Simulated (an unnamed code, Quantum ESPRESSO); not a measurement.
# Band offsets of the CuI/InP(110) superlattice, 5 + 5 layers, a = 5.9 Å, part 5 of 8

Wanted: the band alignment of the CuI/InP(110) superlattice, 5 + 5 layers, a = 5.9 Å.

Quantum ESPRESSO 7.5; plane-wave DFT, LDA, GBRV ultrasoft pseudopotentials; cross-check by the unnamed code with PAW datasets.

So far. Step 3 (Self-consistent run of bulk CuI): The run needed 19 iterations to bring the estimated error under 1e-07 Ry. Step 6 (Macroscopic average of bulk CuI): In a crystal the running mean should be flat; that of average.x keeps a ripple of 0.33 eV. The line-up therefore uses an exact Fourier window on the same potential.

### Step 8. Band structure of bulk InP

b.bands.in reads:

```
&control
  prefix = 'b.bands'
  outdir = './out'
  pseudo_dir = './pseudo'
  calculation = 'bands'
/
&system
  ibrav = 0
  nat = 4
  ntyp = 2
  ecutwfc = 40
  ecutrho = 200
  occupations = 'smearing'
  smearing = 'fd'
  degauss = 0.002
  nbnd = 26
/
&electrons
  conv_thr = 1e-07
  mixing_beta = 0.5
  electron_maxstep = 120
/
ATOMIC_SPECIES
  In  114.8180  in_lda_v1.4.uspp.F.UPF
  P   30.9738  p_lda_v1.5.uspp.F.UPF
CELL_PARAMETERS angstrom
  5.90000000000000 0.00000000000000 0.00000000000000
  0.00000000000000 4.17193000900063 0.00000000000000
  0.00000000000000 0.00000000000000 4.17193000900063
ATOMIC_POSITIONS crystal
  In  0.000000000000 0.000000000000 0.000000000000
  P   0.250000000000 0.500000000000 0.000000000000
  In  0.500000000000 0.500000000000 0.500000000000
  P   0.750000000000 0.000000000000 0.500000000000
K_POINTS crystal_b
6
  0.0000000000 0.0000000000 0.0000000000 20
  1.0000000000 0.0000000000 0.0000000000 1
  0.0000000000 0.0000000000 0.0000000000 20
  0.5000000000 0.0000000000 0.5000000000 1
  0.0000000000 0.0000000000 0.0000000000 20
  0.0000000000 0.5000000000 0.5000000000 1
```

Started as:

```sh
$ cp -r out/b.save out/b.bands.save
$ cp out/b.xml out/b.bands.xml
$ OMP_NUM_THREADS=1 mpirun -n 4 pw.x -nk 4 -in b.bands.in > b.bands.out
```

Log:

```text
[banner, memory and clock lines left out]
Program PWSCF v.7.5 starts

          URL

     Atomic positions and unit cell read from directory:
     ./out/b.bands.save/

     Found identity + (  0.5000 -0.5000 -0.5000) symmetry
     This is a supercell, fractional translations are disabled
     Message from routine setup:
     using ibrav=0 with symmetry is DISCOURAGED, use correct ibrav instead

     G-vector sticks info

     bravais-lattice index     =            0
     lattice parameter (alat)  =      11.1494  a.u.
     unit-cell volume          =     692.9831 (a.u.)^3
     number of atoms/cell      =            4
     number of atomic types    =            2
     number of electrons       =        36.00
     number of Kohn-Sham states=           26
     kinetic-energy cutoff     =      40.0000  Ry
     charge density cutoff     =     200.0000  Ry
     Exchange-correlation=  SLA  PZ   NOGX NOGC
                           (   1   1   0   0   0   0   0)

     celldm(1)=  11.149384  celldm(2)=   0.000000  celldm(3)=   0.000000
     celldm(4)=   0.000000  celldm(5)=   0.000000  celldm(6)=   0.000000

     crystal axes: (cart. coord. in units of alat)
               a(1) = (   1.000000   0.000000   0.000000 )
               a(2) = (   0.000000   0.707107   0.000000 )
               a(3) = (   0.000000   0.000000   0.707107 )

     reciprocal axes: (cart. coord. in units 2 pi/alat)
               b(1) = (  1.000000  0.000000  0.000000 )
               b(2) = (  0.000000  1.414214  0.000000 )
               b(3) = (  0.000000  0.000000  1.414214 )

     PseudoPot. # 1 for In read from file:
     ./pseudo/in_lda_v1.4.uspp.F.UPF
     Pseudo is Ultrasoft + core correction, Zval = 13.0
     Generated by new atomic code, or converted to UPF format
     Using radial grid of  889 points,  6 beta functions with:
                l(1) =   0
                l(2) =   0
                l(3) =   1
                l(4) =   1
                l(5) =   2
                l(6) =   2
     Q(r) pseudized with  6 coefficients,  rinner =    1.400   1.400   1.400
                                                       1.400   1.400

     PseudoPot. # 2 for P  read from file:
     ./pseudo/p_lda_v1.5.uspp.F.UPF
     Pseudo is Ultrasoft + core correction, Zval =  5.0
     Generated by new atomic code, or converted to UPF format
     Using radial grid of  903 points,  6 beta functions with:
                l(1) =   0
                l(2) =   0
                l(3) =   1
                l(4) =   1
                l(5) =   2
                l(6) =   2
     Q(r) pseudized with  8 coefficients,  rinner =    1.300   1.300   1.300
                                                       1.300   1.300

     atomic species   valence    mass     pseudopotential
     In               13.00   114.81800     In( 1.00)
     P                 5.00    30.97380     P ( 1.00)

      8 Sym. Ops. (no inversion) found

   Cartesian axes

     site n.     atom                  positions (alat units)
         1        In     tau(   1) = (   0.0000000   0.0000000   0.0000000  )
         2        P      tau(   2) = (   0.2500000   0.3535534   0.0000000  )
         3        In     tau(   3) = (   0.5000000   0.3535534   0.3535534  )
         4        P      tau(   4) = (   0.7500000   0.0000000   0.3535534  )

     number of k points=    63  Fermi-Dirac smearing, width (Ry)=  0.0020
                       cart. coord. in units 2pi/alat
        k(    1) = (   0.0000000   0.0000000   0.0000000), wk =   0.0317460
        k(    2) = (   0.0500000   0.0000000   0.0000000), wk =   0.0317460
        k(    3) = (   0.1000000   0.0000000   0.0000000), wk =   0.0317460
        k(    4) = (   0.1500000   0.0000000   0.0000000), wk =   0.0317460
        k(    5) = (   0.2000000   0.0000000   0.0000000), wk =   0.0317460
        k(    6) = (   0.2500000   0.0000000   0.0000000), wk =   0.0317460
        k(    7) = (   0.3000000   0.0000000   0.0000000), wk =   0.0317460
        k(    8) = (   0.3500000   0.0000000   0.0000000), wk =   0.0317460
        k(    9) = (   0.4000000   0.0000000   0.0000000), wk =   0.0317460
        k(   10) = (   0.4500000   0.0000000   0.0000000), wk =   0.0317460
        k(   11) = (   0.5000000   0.0000000   0.0000000), wk =   0.0317460
        k(   12) = (   0.5500000   0.0000000   0.0000000), wk =   0.0317460
        k(   13) = (   0.6000000   0.0000000   0.0000000), wk =   0.0317460
        k(   14) = (   0.6500000   0.0000000   0.0000000), wk =   0.0317460
        k(   15) = (   0.7000000   0.0000000   0.0000000), wk =   0.0317460
        k(   16) = (   0.7500000   0.0000000   0.0000000), wk =   0.0317460
        k(   17) = (   0.8000000   0.0000000   0.0000000), wk =   0.0317460
        k(   18) = (   0.8500000   0.0000000   0.0000000), wk =   0.0317460
        k(   19) = (   0.9000000   0.0000000   0.0000000), wk =   0.0317460
        k(   20) = (   0.9500000   0.0000000   0.0000000), wk =   0.0317460
        k(   21) = (   1.0000000   0.0000000   0.0000000), wk =   0.0317460
        k(   22) = (   0.0000000   0.0000000   0.0000000), wk =   0.0317460
        k(   23) = (   0.0250000   0.0000000   0.0353553), wk =   0.0317460
        k(   24) = (   0.0500000   0.0000000   0.0707107), wk =   0.0317460
        k(   25) = (   0.0750000   0.0000000   0.1060660), wk =   0.0317460
        k(   26) = (   0.1000000   0.0000000   0.1414214), wk =   0.0317460
        k(   27) = (   0.1250000   0.0000000   0.1767767), wk =   0.0317460
        k(   28) = (   0.1500000   0.0000000   0.2121320), wk =   0.0317460
        k(   29) = (   0.1750000   0.0000000   0.2474874), wk =   0.0317460
        k(   30) = (   0.2000000   0.0000000   0.2828427), wk =   0.0317460
        k(   31) = (   0.2250000   0.0000000   0.3181981), wk =   0.0317460
        k(   32) = (   0.2500000   0.0000000   0.3535534), wk =   0.0317460
        k(   33) = (   0.2750000   0.0000000   0.3889087), wk =   0.0317460
        k(   34) = (   0.3000000   0.0000000   0.4242641), wk =   0.0317460
        k(   35) = (   0.3250000   0.0000000   0.4596194), wk =   0.0317460
        k(   36) = (   0.3500000   0.0000000   0.4949747), wk =   0.0317460
        k(   37) = (   0.3750000   0.0000000   0.5303301), wk =   0.0317460
        k(   38) = (   0.4000000   0.0000000   0.5656854), wk =   0.0317460
        k(   39) = (   0.4250000   0.0000000   0.6010408), wk =   0.0317460
        k(   40) = (   0.4500000   0.0000000   0.6363961), wk =   0.0317460
        k(   41) = (   0.4750000   0.0000000   0.6717514), wk =   0.0317460
        k(   42) = (   0.5000000   0.0000000   0.7071068), wk =   0.0317460
        k(   43) = (   0.0000000   0.0000000   0.0000000), wk =   0.0317460
[...]
12.8778  13.2394

          k = 0.4000 0.0000 0.5657 (  2962 PWs)   bands (ev):

    -7.7466  -7.7346  -7.5975  -7.5974  -7.5932  -7.5886  -7.4814  -7.4773
    -7.4772  -7.4733  -3.5141  -3.2172   0.8373   1.1929   4.9111   5.3465
     5.5860   5.5862   7.7873   8.3656  10.8587  11.2049  11.2050  11.5158
    13.0543  13.3617

          k = 0.4250 0.0000 0.6010 (  2966 PWs)   bands (ev):

    -7.7457  -7.7391  -7.5965  -7.5965  -7.5942  -7.5913  -7.4786  -7.4763
    -7.4762  -7.4738  -3.4103  -3.2357   0.7948   1.0011   5.1337   5.4169
     5.5549   5.5551   7.7622   8.1353  10.9677  11.1942  11.1942  11.3705
    13.1824  13.3994

          k = 0.4500 0.0000 0.6364 (  2962 PWs)   bands (ev):

    -7.7451  -7.7422  -7.5959  -7.5958  -7.5947  -7.5933  -7.4766  -7.4755
    -7.4753  -7.4741  -3.3292  -3.2489   0.7629   0.8569   5.3271   5.4700
     5.5324   5.5326   7.7440   7.9297  11.0721  11.1848  11.1848  11.2637
    13.2654  13.3786

          k = 0.4750 0.0000 0.6718 (  2957 PWs)   bands (ev):

    -7.7449  -7.7442  -7.5954  -7.5954  -7.5949  -7.5945  -7.4755  -7.4750
    -7.4745  -7.4741  -3.2774  -3.2568   0.7431   0.7670   5.4639   5.5032
     5.5188   5.5190   7.7329   7.7832  11.1482  11.1784  11.1785  11.1983
    13.3107  13.3419

          k = 0.5000 0.0000 0.7071 (  2952 PWs)   bands (ev):

    -7.7449  -7.7447  -7.5955  -7.5953  -7.5949  -7.5947  -7.4751  -7.4749
    -7.4742  -7.4741  -3.2595  -3.2595   0.7364   0.7365   5.5143   5.5143
     5.5144   5.5146   7.7291   7.7292  11.1762  11.1762  11.1763  11.1763
    13.3250  13.3250

          k = 0.0000 0.0000 0.0000 (  2935 PWs)   bands (ev):

    -7.8079  -7.6320  -7.6320  -7.6319  -7.5360  -7.5333  -7.5333  -7.4870
    -7.4868  -7.4536  -4.9545  -2.6088   0.6808   4.1805   4.1805   6.4834
     6.4838   6.4838   6.8344   8.1161   8.5992  10.4262  10.4262  10.4263
    14.6254  15.3115

          k = 0.0000 0.0354 0.0354 (  2953 PWs)   bands (ev):

    -7.8072  -7.6333  -7.6314  -7.6314  -7.5370  -7.5344  -7.5325  -7.4871
    -7.4867  -7.4542  -4.9450  -2.6070   0.6839   4.1626   4.1630   6.2535
     6.4584   6.4588   7.0635   8.1579   8.6367  10.3919  10.4593  10.4594
    14.6808  15.2052

          k = 0.0000 0.0707 0.0707 (  2945 PWs)   bands (ev):

    -7.8050  -7.6374  -7.6297  -7.6296  -7.5381  -7.5370  -7.5302  -7.4878
    -7.4861  -7.4552  -4.9166  -2.6016   0.6930   4.1121   4.1131   5.9070
     6.3863   6.3867   7.4057   8.2803   8.7465  10.2944  10.5560  10.5561
    14.8387  14.9694

          k = 0.0000 0.1061 0.1061 (  2941 PWs)   bands (ev):

    -7.8018  -7.6438  -7.6269  -7.6269  -7.5413  -7.5389  -7.5275  -7.4887
    -7.4852  -7.4567  -4.8697  -2.5933   0.7075   4.0371   4.0378   5.5492
     6.2743   6.2747   7.7539   8.4751   8.9211  10.1480  10.7089  10.7090
    14.6705  14.8865

          k = 0.0000 0.1414 0.1414 (  2953 PWs)   bands (ev):

    -7.7979  -7.6525  -7.6230  -7.6230  -7.5472  -7.5397  -7.5244  -7.4904
    -7.4838  -7.4590  -4.8045  -2.5828   0.7262   3.9465   3.9478   5.1894
     6.1319   6.1323   8.0946   8.7315   9.1499   9.9691  10.9088  10.9089
    14.3313  14.4077

          k = 0.0000 0.1768 0.1768 (  2949 PWs)   bands (ev):

    -7.7931  -7.6628  -7.6180  -7.6180  -7.5535  -7.5402  -7.5208  -7.4929
    -7.4821  -7.4616  -4.7216  -2.5710   0.7475   3.8494   3.8548   4.8299
     5.9686   5.9690   8.4190   9.0384   9.4208   9.7726  11.1464  11.1466
    13.9028  13.9664

          k = 0.0000 0.2121 0.2121 (  2947 PWs)   bands (ev):

    -7.7880  -7.6746  -7.6124  -7.6124  -7.5601  -7.5406  -7.5172  -7.4953
    -7.4802  -7.4644  -4.6217  -2.5592   0.7696   3.7557   3.7671   4.4718
     5.7928   5.7931   8.7164   9.3848   9.5709   9.7199  11.4137  11.4138
    13.3909  13.5901

          k = 0.0000 0.2475 0.2475 (  2951 PWs)   bands (ev):

    -7.7832  -7.6875  -7.6060  -7.6060  -7.5663  -7.5408  -7.5136  -7.4984
    -7.4780  -7.4674  -4.5056  -2.5484   0.7903   3.6736   3.6917   4.1154
     5.6113   5.6116   8.9704   9.3755   9.7585  10.0300  11.7042  11.7043
    12.8872  13.2198

          k = 0.0000 0.2828 0.2828 (  2959 PWs)   bands (ev):

    -7.7790  -7.7011  -7.5993  -7.5993  -7.5713  -7.5409  -7.5103  -7.5018
    -7.4758  -7.4703  -4.3742  -2.5398   0.8071   3.6099   3.6342   3.7616
     5.4295   5.4298   9.1098   9.2481  10.1416  10.3244  12.0129  12.0131
    12.4111  12.8822

          k = 0.0000 0.3182 0.3182 (  2955 PWs)   bands (ev):

    -7.7763  -7.7148  -7.5918  -7.5918  -7.5746  -7.5411  -7.5081  -7.5054
    -7.4733  -7.4721  -4.2288  -2.5343   0.8182   3.4110   3.5696   3.5983
     5.2518   5.2521   8.9745   9.3383  10.4893  10.5554  12.0075  12.3362
    12.3364  12.6251

          k = 0.0000 0.3536 0.3536 (  2955 PWs)   bands (ev):

    -7.7754  -7.7285  -7.5841  -7.5840  -7.5759  -7.5412  -7.5091  -7.5073
    -7.4729  -7.4707  -4.0707  -2.5324   0.8221   3.0647   3.5557   3.5861
     5.0815   5.0818   8.8129   9.3926  10.6481  10.6590  11.8192  12.5237
    12.6713  12.6715

          k = 0.0000 0.3889 0.3889 (  2963 PWs)   bands (ev):

    -7.7763  -7.7419  -7.5766  -7.5764  -7.5745  -7.5411  -7.5132  -7.5080
    -7.4721  -7.4681  -3.9016  -2.5343   0.8183   2.7243   3.5695   3.5983
     4.9213   4.9216   8.6647   9.3783  10.4894  10.5553  12.0074  12.6252
    13.0160  13.0161

          k = 0.0000 0.4243 0.4243 (  2951 PWs)   bands (ev):

    -7.7791  -7.7544  -7.5714  -7.5685  -7.5684  -7.5409  -7.5169  -7.5103
    -7.4704  -7.4656  -3.7237  -2.5398   0.8072   2.3921   3.6098   3.6343
     4.7733   4.7736   8.5338   9.3087  10.1417  10.3243  12.4110  12.8823
    13.3684  13.3685

          k = 0.0000 0.4596 0.4596 (  2963 PWs)   bands (ev):

    -7.7832  -7.7661  -7.5664  -7.5612  -7.5611  -7.5408  -7.5209  -7.5135
    -7.4675  -7.4632  -3.5398  -2.5485   0.7903   2.0709   3.6735   3.6918
     4.6392   4.6396   8.4215   9.2037   9.7586  10.0300  12.8871  13.2199
    13.7266  13.7267

          k = 0.0000 0.4950 0.4950 (  2959 PWs)   bands (ev):

    -7.7881  -7.7766  -7.5601  -7.5544  -7.5543  -7.5405  -7.5245  -7.5171
    -7.4646  -7.4607  -3.3538  -2.5592   0.7697   1.7648   3.7555   3.7671
     4.5205   4.5209   8.3282   9.0819   9.3848   9.7199  13.3908  13.5903
    14.0450  14.0882

          k = 0.0000 0.5303 0.5303 (  2969 PWs)   bands (ev):

    -7.7931  -7.7858  -7.5536  -7.5485  -7.5484  -7.5401  -7.5279  -7.5207
    -7.4617  -7.4588  -3.1707  -2.5711   0.7476   1.4792   3.8492   3.8549
     4.4183   4.4187   8.2538   8.9576   9.0385   9.4207  13.9027  13.9666
    14.3419  14.4497

          k = 0.0000 0.5657 0.5657 (  2974 PWs)   bands (ev):

    -7.7979  -7.7935  -7.5472  -7.5433  -7.5432  -7.5396  -7.5308  -7.5243
    -7.4591  -7.4570  -2.9974  -2.5829   0.7263   1.2214   3.9463   3.9479
     4.3335   4.3338   8.1976   8.7316   8.8416   9.1499  14.3314  14.4076
    14.6337  14.8048

          k = 0.0000 0.6010 0.6010 (  2970 PWs)   bands (ev):

    -7.8018  -7.7997  -7.5414  -7.5391  -7.5389  -7.5389  -7.5332  -7.5274
    -7.4569  -7.4558  -2.8430  -2.5934   0.7076   1.0008   4.0371   4.0375
     4.2668   4.2672   8.1582   8.4752   8.7419   8.9210  14.6706  14.8864
    14.8997  15.1422

          k = 0.0000 0.6364 0.6364 (  2970 PWs)   bands (ev):

    -7.8050  -7.8042  -7.5380  -7.5372  -7.5360  -7.5357  -7.5346  -7.5302
    -7.4554  -7.4548  -2.7188  -2.6017   0.6932   0.8292   4.1122   4.1128
     4.2188   4.2191   8.1333   8.2804   8.6650   8.7465  14.9696  15.1169
    15.3088  15.4403

          k = 0.0000 0.6718 0.6718 (  2990 PWs)   bands (ev):

    -7.8072  -7.8071  -7.5370  -7.5357  -7.5348  -7.5342  -7.5338  -7.5325
    -7.4546  -7.4541  -2.6374  -2.6070   0.6841   0.7191   4.1626   4.1627
     4.1898   4.1902   8.1202   8.1580   8.6161   8.6367  15.2055  15.2609
    15.6213  15.6590

          k = 0.0000 0.7071 0.7071 (  2952 PWs)   bands (ev):

    -7.8079  -7.8079  -7.5362  -7.5357  -7.5338  -7.5333  -7.5333  -7.5328
    -7.4539  -7.4535  -2.6088  -2.6088   0.6808   0.6812   4.1802   4.1802
     4.1804   4.1806   8.1162   8.1162   8.5992   8.5993  15.3117  15.3117
    15.7425  15.7426

     XML data file, pseudopotentials, collected wavefunctions

```

Read from the output:

```
valence top, on the run's zero       : 6.484 eV
conduction bottom, on the run's zero : 6.834 eV
gap by band count                    : 0.3506 eV
```

Band numbers count within the set of bands kept for display; the cell holds two formula units, so the X point along 001 folds onto the zone centre. Electronic bands along the path, in eV, zero at the Fermi level, which the smearing puts inside the gap; v1 is the highest filled band, c1 the lowest empty one:

```csv
point,v4,v3,v2,v1,c1,c2,c3,c4
L,-1.16,-1.16,-1.16,-1.16,1.05,1.05,4.50,4.50
halfway,-2.90,-1.92,-0.75,-0.75,1.34,2.20,4.00,4.45
Γ,-2.50,-0.19,-0.19,-0.19,0.16,1.44,1.92,3.75
halfway,-3.12,-3.09,-1.59,-1.59,2.14,2.72,3.97,3.98
X,-2.50,-2.50,-2.50,-2.50,1.44,1.44,1.92,1.92
```

### Step 9. Electrostatic potential of bulk InP

b.pot.in reads:

```
&inputpp
  prefix = 'b'
  outdir = './out'
  filplot = 'b.pot.dat'
  plot_num = 11
/
```

Started as:

```sh
$ OMP_NUM_THREADS=1 mpirun -n 4 pp.x -in b.pot.in > b.pot.out
```

### Step 10. Planar and running averages of bulk InP

b.avg.in reads:

```
1
b.pot.dat
1.0
40
3
7.8838051281
```

Started as:

```sh
$ OMP_NUM_THREADS=1 average.x < b.avg.in > b.avg.out
```

Numbers from this step:

```
average.x's running mean over the crystal, on the run's own zero                  : 2.285 eV
mean potential by an exact Fourier window over the crystal, on the run's own zero : 2.285 eV
```

In a crystal the running mean should be flat; that of average.x keeps a ripple of 0.26 eV. The line-up therefore uses an exact Fourier window on the same potential.

(Part 5 of 8 ends here.)

[Logs are printed without paths, hosts, clocks, repeated set-up lines and the standing remarks that a program may print on its own settings, such as how far it seeks lower states.]

[Hosts, paths, dates, database ids (printed as entryN), source tags and the programs' standing remarks are cut or masked in the printed files.]

[Maps of the electrostatic potential energy from the unnamed code leave out the sawtooth potential of an applied field or a dipole correction, so their vacuum need not be flat; planar profiles and work functions include it.]
